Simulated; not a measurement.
## Quasiparticle gap of BAs (honeycomb bilayer)

How far does one-shot GW move the PBE gap of BAs (honeycomb bilayer)?

Main program and level: unnamed code; PBE, then G0W0 on it, plane waves, PAW.

## 1. The starting structure

The cell holds 4 atoms: 2 B and 2 As. Cell: a = 3.371 Å, b = 3.371 Å, c = 30.500 Å, α = 90.0°, β = 90.0°, γ = 120.0°. Regions: layer 1 (BAs-hc), 2 atoms (1 B and 1 As); layer 2 (BAs-hc), 2 atoms (1 B and 1 As). Vacuum lies along c.

The structure was relaxed with PBE-D3(BJ). The runs that relaxed it are not among those shown. The Coulomb interaction is cut off across the vacuum.

## 2. Bands along the symmetry lines

The cheap functional maps the bands first; the places of the edges decide which points the dearer methods must see.

This step: DFT, PBE, plane waves, PAW; PAW set soft_1.

input.yaml

```yaml
crystal:
  lattice:
    - [3.371343881, 0.0, 0.0]
    - [-1.6856719405, 2.9196694459, 0.0]
    - [0.0, 0.0, 30.5]
  atoms:
    - { symbol: B, position: [0.3333333333, 0.6666666667, 0.4413039236] }
    - { symbol: As, position: [0.6666666667, 0.3333333333, 0.4398083649] }
    - { symbol: B, position: [0.0, 0.0, 0.5601916351] }
    - { symbol: As, position: [0.3333333333, 0.6666666667, 0.5584860113] }
  periodic: [true, true, false]
kpoints:
  mp_grid: { grid: [6, 6, 1] }
  band_path:
    path:
      - [0, 0, 0]
      - [0.5, 0, 0]
      - [0.3333333333333, 0.3333333333333, 0]
      - [0, 0, 0]
    npoints: 10
hamiltonian:
  xc: pbe
  pseudopotentials: { kind: paw, paw: { folder: soft_1 } }
scf:
  occupations: { method: fermi_dirac, width: 0.02 }
  n_extra_bands: 5
output:
  eigenvalues: true
  write_density: true
  write_potential: true
  elf: true
  volumetric_format: npy
```

Run with:

```sh
$ dft run input.yaml --threads 4 --pin off --max-ram 17510MiB --backend cpu --events-out ev --progress --plain --runs-dir out
```

Numbers of over 12 decimals in the logs are rounded to 6 here.

The program printed:

```text
scf.n_extra_bands = 5 over 18 filled bands (N_el = 36.0): the run solves 23 bands
Engine: dft, aarch64-unknown-linux-gnu
Pseudopotentials: kind: paw
Pseudopotential: B, paw, valence charge 3, recommended cutoff 420 eV (normal), soft_1/B.paw
Pseudopotential: As, paw, valence charge 15, recommended cutoff 420 eV (normal), soft_1/As.paw
Functional definition: PBE
  parameter kappa = 0.804
  parameter beta = 0.066725
  exchange = pbe_x(kappa = kappa, mu = beta*pi^2/3)
  correlation = pbe_c(beta = beta)
Crystal: 4 atoms, lattice volume = 300.218 Å³
Basis set: ecut = 420 eV, 5897 PW (Γ)
Bands: 23, of which v1, the nominal top of the filled ones, is band 18 counted from 1 (17 counted from 0)
Symmetry: 6 space group operations
Space group: P3m1 (ITA 156), of the structure as read, at distance tolerance 6.7e-5 Å
k-points: 7 of 36 (time reversal used)
Non-local potential: B, projectors of the file, l = 0: 2, l = 1: 2, l = 2: 1
Non-local potential: As, projectors of the file, l = 0: 2, l = 1: 2, l = 2: 3, l = 3: 1
PAW form: soft (Blöchl's): semilocal exchange-correlation on the pseudo side does not see the compensation charge
PAW one-centre angular grid: B, 110 points (default); XC on 64 Gauss nodes
PAW one-centre angular grid: As, 590 points (default); XC on 64 Gauss nodes
Initial density: superposition of atomic densities (neutral atoms: chi_scale 0, normalization atom)
Initial wavefunctions: pseudopotential atomic-orbital guess
Functional: x = pbe(κ = 0.804, μ = 0.219515), c = pbe(β = 0.066725)
SCF iter   1: F=—  HF=-10023.929021 eV  |F-HF|=—  |Δ(HF+E_count)|=         —  Δρ=3.38e-2  dr2=4.88e0  ethr=3.10e-3  ⟨swp⟩=11.3  Hψ=1085  notcnv=0
preconditioner: auto → LDOS  [insulator: Δε(μ)=0.162 eV  Ē_g=10.416 eV  σ=0.020 eV  W_gap=0.97  n_scr=18 (ndim 8)  ℏωp=8.6 eV  f_vac=0.730  D(μ)=0.19/eV (n_scr^D=2)  ε∞_Penn≈1.7  β→1.0]
SCF iter   2: F=—  HF=-10024.687562 eV  |F-HF|=—  |Δ(HF+E_count)|=   7.59e-1  Δρ=3.56e-2  dr2=6.16e0  ethr=3.10e-3  ⟨swp⟩=5.3  Hψ=455  notcnv=0  defer=6
preconditioner: auto → Resta (q_TF=auto, 1.916 Å⁻¹)  ε∞=1.7  [insulator: Δε(μ)=1.112 eV  Ē_g=9.957 eV  σ=0.020 eV  W_gap=1.00  n_scr=18 (ndim 8)  ℏωp=8.6 eV  f_vac=0.744  D(μ)=0.00/eV (n_scr^D=0)  ε∞_Penn≈1.7  vacuum switching on, ρ_ref=7.2e-3 e/Å³  β→0.5]
SCF iter   3: F=—  HF=-10022.687011 eV  |F-HF|=—  |Δ(HF+E_count)|=    2.00e0  Δρ=6.95e-3  dr2=2.49e-1  ethr=3.10e-3  ⟨swp⟩=4.4  Hψ=385  notcnv=0  defer=6
SCF iter   4: F=—  HF=-10022.660627 eV  |F-HF|=—  |Δ(HF+E_count)|=   2.64e-2  Δρ=3.19e-3  dr2=1.23e-1  ethr=6.92e-4  ⟨swp⟩=3.7  Hψ=343  notcnv=0  defer=7
SCF iter   5: F=—  HF=-10022.646680 eV  |F-HF|=—  |Δ(HF+E_count)|=   1.39e-2  Δρ=1.24e-3  dr2=1.05e-2  ethr=3.41e-4  ⟨swp⟩=3.9  Hψ=316  notcnv=0  defer=6
SCF iter   6: F=—  HF=-10022.645156 eV  |F-HF|=—  |Δ(HF+E_count)|=   1.52e-3  Δρ=5.14e-4  dr2=2.22e-3  ethr=2.93e-5  ⟨swp⟩=3.1  Hψ=298  notcnv=0  defer=6
SCF iter   7: F=—  HF=-10022.644776 eV  |F-HF|=—  |Δ(HF+E_count)|=   3.80e-4  Δρ=1.66e-4  dr2=2.12e-4  ethr=6.16e-6  ⟨swp⟩=2.6  Hψ=238  notcnv=0  defer=6
SCF iter   8: F=—  HF=-10022.644763 eV  |F-HF|=—  |Δ(HF+E_count)|=   1.31e-5  Δρ=4.46e-5  dr2=1.63e-5  ethr=5.90e-7  ⟨swp⟩=3.3  Hψ=283  notcnv=0  defer=6
SCF iter   9: F=—  HF=-10022.644762 eV  |F-HF|=—  |Δ(HF+E_count)|=   6.68e-7  Δρ=1.36e-5  dr2=1.94e-6  ethr=4.52e-8  ⟨swp⟩=3.9  Hψ=338  notcnv=0  defer=6
SCF iter  10: F=—  HF=-10022.644762 eV  |F-HF|=—  |Δ(HF+E_count)|=   7.19e-8  Δρ=5.72e-6  dr2=1.53e-7  ethr=5.39e-9  ⟨swp⟩=2.6  Hψ=209  notcnv=0  defer=6
SCF iter  11: F=-10022.644762 eV  HF=-10022.644762 eV  |F-HF|=2.27e-9  |Δ(HF+E_count)|=   9.35e-9  Δρ=1.17e-6  dr2=5.72e-9  ethr=2.78e-10  ⟨swp⟩=14.3  Hψ=777  notcnv=0
SCF 1 converged in 11 iterations: F = -10022.644762 eV  dr2 = 5.72e-9
  greatest PAW one-centre occupation: 0.999 electrons in one spin orbital (limit 2), on the As atom at site 3 (counted from 0), in its partial waves of l = 2
NSCF: frozen V_eff on 31 k-points
WARN: The output density's exchange-correlation potential varies sharply where the density is thin. Do not read a vacuum level from v_tot or v_xc, or from such a field of the output density. On a cell that repeats whose density bears no net charge and no dipole along the vacuum's axis use v_es (v_loc + v_h of the components); under efield.dipole_correction with no amplitude use v_es + v_field, which holds any externa [...]
SCF converged after 11 iterations
Free energy (F): -10022.644762 eV
Harris-Foulkes:  -10022.644762 eV  (|F-HF|=2.27e-9)
Internal energy: -10022.644762 eV  (E = F + TS)
E sigma→0 (E₀):  -10022.644762 eV
Entropy (-TS):   -0.000000 eV (-0.000 meV/atom)
Fermi energy:    -4.616904 eV
--- Per-component energies (eV) ---
  E_band       = -985.083733
  E_kinetic    = 289.471786
  E_local      = -69912.492503  (includes V_loc(G=0)·N_el)
  E_nonlocal   = -768.150642
  E_hartree    = 34929.460951
  E_xc         = -203.856154
  E_vxc        = -221.260566  (∫ρ·V_xc dr)
  E_paw        = -4184.404869  (= ΣΔE_a)
  E_vpaw       = -231.571649  (= ΣTr[D̂ρ^β])
  E_aug_tail   = 0.000002  (compensation charges beyond the density's cutoff)
  E_ewald      = 29827.326667
  E_smearing   = -0.000000  (= −TS)
  E_closure    = 0.000000  (closes the sum)
  Σ components = -10022.644762   (vs F -10022.644762, Δ=0.00e0)
--- Band table (eV; the first three rows and the last of 7) ---
  k-point 0: bands = [... 14 lower, -6.5882, -6.5882, -6.3188, -6.3188, -1.2925 (-1.2926°), -1.1478 (-1.1480°), -0.9049 (-0.9050°), -0.5522, ... 1 higher]
  k-point 1: bands = [... 14 lower, -8.3274, -7.7345, -7.2988, -7.0187, -1.4128 (-1.4128°), -1.0708 (-1.0707°), -0.7283 (-0.7285°), -0.1144, ... 1 higher]
  k-point 2: bands = [... 14 lower, -8.2924, -8.0052, -7.8730, -6.5679, -2.3483, -2.1023, -1.7948, -1.1888, ... 1 higher]
  k-point 6: bands = [... 14 lower, -11.1016, -10.8319, -5.4007, -4.8771, -4.3567, -3.7359, 1.1884, 1.6420, ... 1 higher]
  ° read free of the cell's end (the report's vacuum.weakly_bound_levels)
```

Wall time 4.5 s (4 threads of Arm Neoverse V1, shared host); peak memory 0.56 GiB; 17 s of CPU time.

The column dr2 measures how far the density is from self-consistency, as an energy; F and HF (Harris–Foulkes) agree once it is small.

Numbers from this step:

| Item | Value |
| --- | --- |
| filled bands | 18 |
| gap | 0.5204 eV |
| valence top at | K |
| conduction bottom at | K |
| least direct gap | 0.5204 eV |
| cell height | 30.50 Å |
| thickness between outer atoms | 3.672 Å |
| ionisation potential (top face) | 4.753 eV |
| electron affinity (top face) | 4.232 eV |

The gap is direct, at (0.333, 0.333, 0.000).

The electronic bands at the labelled points (eV, zero at the top of the highest nominally filled band):

| point | band 15 | band 16 | band 17 | band 18 | band 19 | band 20 | band 21 | band 22 |
| --- | --- | --- | --- | --- | --- | --- | --- | --- |
| Γ | -1.71 | -1.71 | -1.44 | -1.44 | 3.58 | 3.73 | 3.97 | 4.32 |
| halfway | -3.73 | -2.97 | -2.68 | -2.35 | 2.98 | 3.35 | 4.24 | 4.77 |
| M | -3.80 | -3.52 | -1.57 | -0.88 | 1.31 | 1.62 | 2.31 | 2.69 |
| halfway | -5.11 | -4.82 | -1.24 | -0.56 | 1.22 | 1.45 | 4.24 | 4.62 |
| K | -6.22 | -5.95 | -0.52 | 0.00 | 0.52 | 1.14 | 6.07 | 6.52 |
| halfway | -3.86 | -3.59 | -3.40 | -2.05 | 3.69 | 4.32 | 4.58 | 4.77 |
| Γ | -1.71 | -1.71 | -1.44 | -1.44 | 3.58 | 3.73 | 3.97 | 4.32 |

Electrostatic potential energy in the ca plane at fractional y = 0.667, with atoms of B and As within 0.2 Å of it. With pseudopotentials it is smooth inside the atoms' cores, unlike the true potential.

Values in eV, 5 rows by 16 columns, each cell a mean:
```
  0   0   0   0   0   0  -1  -8 -12  -2  -1  -6  -4  -1   0   0
  0   0   0   0   0   0  -1  -6  -9  -2  -2 -10  -6  -1   0   0
  0   0   0   0   0   0  -1 -11 -19  -2  -6 -13 -14  -1   0   0
  0   0   0   0   0   0  -1 -14 -21  -3  -7  -8 -13  -2   0   0
  0   0   0   0   0   0   0  -6 -10  -2  -3 -15 -10  -1   0   0
```
Columns run along c (16.0 Å, from fractional 0.18 to 0.70 of the cell; values clipped at the 3rd and 97th percentile), rows up along a (3.4 Å). Atoms in or near the plane, at fractional coordinates: B at (0.44, 0.33), As at (0.56, 0.33).

Valence density in the ca plane at fractional y = 0.667, with atoms of B and As within 0.2 Å of it. It is the smooth field of the valence electrons, not physical close to the nuclei.

Ten steps, logarithmic in the rise over the least value, from '0' (0 e/Å³) to '9' (32 e/Å³), each cell a mean:
```
00000000000000000000111110000001110000000000
00000000000000000000111110000001110000000000
00000000000000000000111110000011111000000000
00000000000000000000112210000012221000000000
00000000000000000000122210000125752100000000
00000000000000000000122210000138973100000000
00000000000000000000122210000137962100000000
00000000000000000000122210000123431100000000
00000000000000000000112110000011211000000000
```
Columns run along c (16.0 Å, from fractional 0.18 to 0.70 of the cell), rows up along a (3.4 Å). Atoms in or near the plane, at fractional coordinates: B at (0.44, 0.33), As at (0.56, 0.33).

## 3. One-shot GW

G0W0 replaces the xc potential by the self-energy, built once from these orbitals. Only a window of levels is corrected, while the sums run over the empty bands that the input names. This step takes PAW set soft_1 files.

This step: G0W0 on PBE, plane waves, PAW; PAW set soft_1.

input.yaml, the sections that differ from step 2:

```yaml
kpoints:
  mp_grid: { grid: [6, 6, 1] }
scf:
  occupations: { method: fixed }
  convergence: { dr2_threshold: 1.0e-10 }
gw:
  n_empty_bands: 442
  ecut_chi: 75.0
  qp_bands: [v2, c2]
  qp_kpoints: band_edges
  screening: { model: contour_deformation }
# crystal, hamiltonian: as in step 2
# output: removed
```

The program printed:

```text
[...]
Crystal: 4 atoms, lattice volume = 300.218 Å³
Basis set: ecut = 420 eV, 5897 PW (Γ)
Bands: 22, of which v1, the nominal top of the filled ones, is band 18 counted from 1 (17 counted from 0)
Symmetry: 6 space group operations
[...]
k-points: 7 of 36 (time reversal used)
[...]
SCF iter   1: F=—  HF=-10023.928711 eV  |F-HF|=—  |Δ(HF+E_count)|=         —  Δρ=3.37e-2  dr2=4.87e0  ethr=3.10e-3  ⟨swp⟩=6.3  Hψ=727  notcnv=0  defer=12
[...]
SCF iter  12: F=-10022.644762 eV  HF=-10022.644762 eV  |F-HF|=2.73e-11  |Δ(HF+E_count)|=  7.15e-10  Δρ=9.61e-8  dr2=3.74e-11  ethr=1.00e-12  ⟨swp⟩=12.3  Hψ=928  notcnv=0
SCF 1 converged in 12 iterations: F = -10022.644762 eV  dr2 = 3.74e-11
[...]
NSCF: frozen V_eff on 7 k-points
G₀W₀ screening: q 1/7
[... further progress lines ...]
SCF converged after 12 iterations
Free energy (F): -10022.644762 eV
[...]
Internal energy: -10022.644762 eV  (E = F + TS)
E sigma→0 (E₀):  -10022.644762 eV
Fermi energy:    -4.877061 eV
[...]
--- Band table (eV; the first three rows and the last of 7) ---
  k-point 0: bands = [... 14 lower, -6.5882, -6.5882, -6.3188, -6.3188, -1.2925 (-1.2926°), -1.1478 (-1.1480°), -0.9049, -0.5522]
  k-point 1: bands = [... 14 lower, -8.3274, -7.7345, -7.2988, -7.0187, -1.4128 (-1.4128°), -1.0708 (-1.0708°), -0.7283, -0.1144]
  k-point 2: bands = [... 14 lower, -8.2924, -8.0052, -7.8730, -6.5679, -2.3484, -2.1024, -1.7948, -1.1888]
  k-point 6: bands = [... 14 lower, -11.1016, -10.8319, -5.4008, -4.8771, -4.3568, -3.7359, 1.1883, 1.6420]
  ° read free of the cell's end (the report's vacuum.weakly_bound_levels)
--- G₀W₀: contour deformation, 7 samples at zero and on the imaginary axis and 2 off it, 36 q-points, 442 empty bands' worth ---
  eigenvalues of the whole cell's RPA ε∞ on this k-mesh (on a slab, of 1 + 4πα/V) = 1.1854, 7.3340, 7.3340; static W/v taken at q = 0 is 0.342883
  bands read: the sum over 460 bands ends inside a degenerate multiplet in 1 slot, whose members it reads at an even weight; the widest, k=0: bands 460 to 461 (counted from 1) at 1/2 each
  gw.qp_kpoints: band_edges: 5 of 7 stored k-points solved, in 1 pass; an edge of the gap read off the rows below is read off those points alone
    valence top: of the k-points left out ik 2 came nearest to being solved in a further pass, in band 18 (counted from 1, as in the quasiparticle table): it holds the edge there only if its correction is more favourable than any solved in that band by at least 1.683 eV; those differ by 0.038 eV
    conduction bottom: of the k-points left out ik 2 came nearest to being solved in a further pass, in band 19 (counted from 1, as in the quasiparticle table): it holds the edge there only if its correction is more favourable than any solved in that band by at least 1.986 eV; those differ by 0.294 eV
  `?` marks the rows in doubt; gw_qp.tsv's column doubts and the gw_qp event give each row's grounds
    ik  band        ε_KS         Σx   Σc(E_QP)       V_xc       Z   E_QP_lin       E_QP  E_QP is
     0    17     -6.3188   -17.6724     2.0032   -15.3616  0.6602    -6.6450    -6.6265  root
     0    18     -6.3188   -17.6724     2.0032   -15.3616  0.6602    -6.6450    -6.6265  root
     0    19     -1.2925    -7.5751    -4.1738   -12.1006  0.6606    -0.9144    -0.9409  root
     0    20     -1.1478    -5.4810    -3.5321    -9.2509  0.6902    -0.9015    -0.9100  root
     1    17     -7.2988   -17.5384     2.2295   -14.9909  0.6448    -7.6373    -7.6169  root
     1    18     -7.0187   -17.5539     2.2098   -15.0206  0.6497    -7.3630    -7.3423  root
     1    19     -1.4128    -8.8551    -4.6628   -13.9653  0.6463    -0.9021    -0.9653  root ?
     1    20     -1.0708    -8.8981    -4.6877   -14.0424  0.6424    -0.5495    -0.6142  root ?
     3    17     -6.4447   -13.5208     1.4436   -11.7688  0.6313    -6.7723    -6.7532  root
     3    18     -5.7607   -13.3878     1.0648   -12.0278  0.6453    -6.0715    -6.0560  root
     3    19     -3.5668    -7.7930    -3.4183   -11.3646  0.6572    -3.4105    -3.4137  root
     3    20     -3.2600    -7.8558    -3.5502   -11.5932  0.6510    -3.0663    -3.0728  root
     5    17     -6.7084   -13.3580     1.5565   -11.4889  0.6245    -7.0382    -7.0210  root
     5    18     -5.6183   -13.5296     0.9583   -12.2857  0.6478    -5.9177    -5.9038  root
     5    19     -3.3891    -7.8230    -3.5031   -11.5044  0.6492    -3.2067    -3.2108  root
     5    20     -2.6956    -8.0128    -3.8614   -12.0836  0.6350    -2.4803    -2.4862  root
     6    17     -5.4008   -12.8815     0.4389   -12.2048  0.6598    -5.6472    -5.6386  root
     6    18     -4.8771   -13.6869     0.6950   -12.6986  0.6593    -5.1853    -5.1703  root
     6    19     -4.3568    -7.8016    -3.1144   -11.0913  0.6506    -4.1774    -4.1815  root
     6    20     -3.7359    -8.6604    -3.1005   -11.9229  0.6548    -3.5706    -3.5740  root
```

Run time: 4.4 min. Hardware: 4 threads; peak memory 4.1 GiB; 17 min of CPU time.

Numbers from this step:

```
bands summed                                 : 460
plane waves in the screening matrix          : 469
q-points in the mesh                         : 36
G0W0 gap on the mesh                         : 0.9888 eV
k of the valence top                         : 0.3333, 0.3333, 0
k of the conduction bottom                   : 0.3333, 0.3333, 0
starting gap on the mesh                     : 0.5203 eV
Z at the valence top                         : 0.6593
Z at the conduction bottom                   : 0.6506
least direct G0W0 gap on the computed points : 0.9888 eV
```

The gap on the mesh goes from 0.52 eV to 0.99 eV, a correction of +0.47 eV. Between the two edge states, bare exchange in place of the xc potential would open the gap by 4.28 eV, and correlation takes back 3.81 eV.

Limits: finite bands, cutoff and mesh; coarse mesh for a sheet; no spin-orbit coupling. v1 is the top filled band, c1 the lowest empty one. Levels before and after the correction, in eV, zero at the valence-band top of each column:

|  | conduction bottom | valence top |
| --- | --- | --- |
| Kohn-Sham | 0.52 | 0.00 |
| G0W0 | 0.99 | 0.00 |

|  | level | occupation | energy (eV) |
| --- | --- | --- | --- |
| Kohn-Sham | (0.333 0.333 0) v2 | 2 | -0.524 |
| Kohn-Sham | (0.333 0.333 0) v1 | 2 | 0.000 |
| Kohn-Sham | (0.333 0.333 0) c1 | 0 | 0.520 |
| Kohn-Sham | (0.333 0.333 0) c2 | 0 | 1.141 |
| G0W0 | (0.333 0.333 0) v2 | 2 | -0.468 |
| G0W0 | (0.333 0.333 0) v1 | 2 | 0.000 |
| G0W0 | (0.333 0.333 0) c1 | 0 | 0.989 |
| G0W0 | (0.333 0.333 0) c2 | 0 | 1.596 |

(Continued in part 2 of 2.)

[Paths, hosts, dates, memory and timing lines, banners, echoed tables and standing remarks are left out of the program output.]

[Logs are printed without paths, hosts, clocks, repeated set-up lines and the standing remarks that a program may print on its own settings, such as how far it seeks lower states.]

[Runs of the session that timed out or met a known fault of the program may be left out.]

[Cells called generated may have been cut or substituted from an entry of the Crystallography Open Database or the Materials Project.]

[Hosts, paths, dates, database ids (printed as entryN), source tags and the programs' standing remarks are cut or masked in the printed files.]
